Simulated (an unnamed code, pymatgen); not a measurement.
## Powder pattern of ZrTiAl₄

Space group P6/mmm (no. 191), a = 4.4070 Å, c = 6.1272 Å.

```csv
site,atom,x,y,z
1b,Zr,0,0,1/2
1a,Ti,0,0,0
4h,Al,2/3,1/3,0.2370
```

The structure is made up (other elements in a known structure type) and was relaxed with DFT (PBE) in that symmetry; it need not be stable.

Predict the lines for neutrons of λ = 1.622 Å, 0° to 80° (lines of intensity 0.1 or more), with isotropic B of 1.21 Å² (Zr), 1.48 Å² (Ti) and 1.57 Å² (Al).

```tsv
2θ (°)	d (Å)	I	hkl
15.212	6.1272	43.9	001
24.537	3.8165	5.5	100
28.996	3.2395	100.0	101
30.701	3.0636	11.4	002
39.688	2.3891	47.1	102
43.191	2.2035	54.5	110
46.050	2.0735	28.5	111
46.792	2.0424	9.9	003
50.300	1.9083	1.2	200
52.863	1.8219	29.9	201
53.534	1.8008	18.8	103
53.920	1.7888	20.9	112
60.092	1.6197	20.5	202
63.936	1.5318	7.5	004
65.561	1.4979	30.2	113
68.418	1.4425	1.1	210
69.570	1.4216	0.8	104
70.562	1.4041	34.0	211
71.131	1.3944	10.9	203
76.840	1.3051	25.5	212
79.210	1.2722	16.3	300
```

The strongest lines are 101 at 29.00°, 110 at 43.19° and 102 at 39.69°. Calculated with pymatgen: kinematic powder neutron diffraction, constant wavelength, bound coherent scattering lengths of natural elements, Lorentz factor 1/(sin² θ cos θ), nuclear scattering alone.

Intensity goes as |F|² × multiplicity × Lorentz factor, with F = Σ b exp(−B s²) × Σ exp 2πi(hx + ky + lz) over the elements, s = sin θ/λ (b in fm):

| hkl | s (Å⁻¹) | Zr: b·T × phase sum | Ti: b·T × phase sum | Al: b·T × phase sum | abs F | m | L | I |
| --- | --- | --- | --- | --- | --- | --- | --- | --- |
| 101 | 0.154 | 6.96 × (-1.00) | -3.32 × (1.00) | 3.32 × (-0.16) | 10.8 | 12 | 16.5 | 100.0 |
| 102 | 0.209 | 6.79 × (1.00) | -3.22 × (1.00) | 3.22 × (1.97) | 9.9 | 12 | 9.2 | 47.1 |
| 003 | 0.245 | 6.66 × (-1.00) | -3.15 × (1.00) | 3.14 × (-0.97) | 12.9 | 2 | 6.9 | 9.9 |

For 101, |F| is 46 % of what all atoms in phase would give; for 102 it is 43 %.

Wall times of the underlying runs (ZrTiAl4), all on 4 threads of AMD EPYC 7B13 (Zen 3), shared host:

| program | run | level | atoms | k-mesh | cutoff | wall time |
| --- | --- | --- | --- | --- | --- | --- |
| pymatgen | neutron powder pattern | – | – | – | – | 1.5 s |
| unnamed code | cell relaxation | PBE | 6 | 8×8×4 | 420 eV | 12 s |

[Logs are printed without paths, hosts, clocks, repeated set-up lines and the standing remarks that a program may print on its own settings, such as how far it seeks lower states.]

[A formula made up here can match a known compound.]
